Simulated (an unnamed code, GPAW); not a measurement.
# BN in line between two Ir chains: current against bias, fitted and tested on a withheld row

System: BN in line between two Ir chains, 16 Ir, 1 B and 1 N in the cell. Cell as run: a = 9.000, b = 9.000, c = 39.425 Å, angles 90.0, 90.0, 90.0°, 18 atoms.

Method: unnamed-code plane waves; relaxation of the junction with the lead ends held; PAW set soft_1; GPAW LCAO, PAW setups; Landauer transmission from Green's functions with principal layers (ASE), zero bias (GPAW 26.7.0). Settings shared by all rows: DZP basis, PBE, grid spacing 0.18 Å, smearing width 0.1 eV, energies (-2, 2, 0.025) eV, broadening 0.0001 eV, 1×1×2 SCF mesh, 10 k-points along the leads, period 11.5 Å, temperature 300 K. The run had no spin polarisation, so a magnetic state, which chains and small molecules with open shells often have, wasn't tested. Spin-orbit coupling is left out, which matters for the heavy atoms here. The currents use the zero-bias T(E) throughout, which holds only while the bias is small against the distance to the nearest feature.

Current through one cell, from the zero-bias transmission. not self-consistent under bias; the bias window is split evenly.

Computed values, one withheld:

```
bias (V)  current (μA)
     0.1          10.6
     0.2          21.1
     0.5          50.8
       1          94.8
     1.5             ?
       2         154.6
```

Choose a law, fit it, and give the withheld current (bias = 1.5 V).

**Law.** With a transmission fixed at zero bias and a window split evenly, the current is odd in the bias: the first term is the conductance and the next ones follow the change of the transmission across the window. In symbols, I = c1 V + c3 V³ + c5 V⁵, with current in μA.

**Fit.** Least squares on 5 rows gives c1 = 104.617, c3 = -10.848 and c5 = 1.0046.

```
bias (V)  computed     fit  computed − fit
     0.1      10.6   10.45            0.15
     0.2      21.1   20.84            0.26
     0.5      50.8   50.98           -0.18
       1      94.8   94.77            0.03
       2     154.6  154.60            0.00
```

In this fit the linear term is a conductance of 1.35 G₀ (G₀ = 77.48 μS).

**Prediction.** At bias = 1.5 V the law predicts 127.94 μA. The computed value is 132.6 μA, 4.66 above the prediction (3.6 % of it). The row lies between fitted rows, so this is an interpolation. The miss is 29 times the rms residual of the fit, 0.16.

So the prediction fails: the law follows the fitted rows but not this one.

Cost of the run (GPAW, transmission, PBE, LCAO, BIr16N, 18 atoms, k-mesh 1×1×2, basis dzp, transverse mesh 1×1): 6.7 min of wall time on 1 thread of Arm Neoverse V1, shared host.

[Logs are printed without paths, hosts, clocks, repeated set-up lines and the standing remarks that a program may print on its own settings, such as how far it seeks lower states.]

[Hosts, paths, dates, database ids (printed as entryN), source tags and the programs' standing remarks are cut or masked in the printed files.]
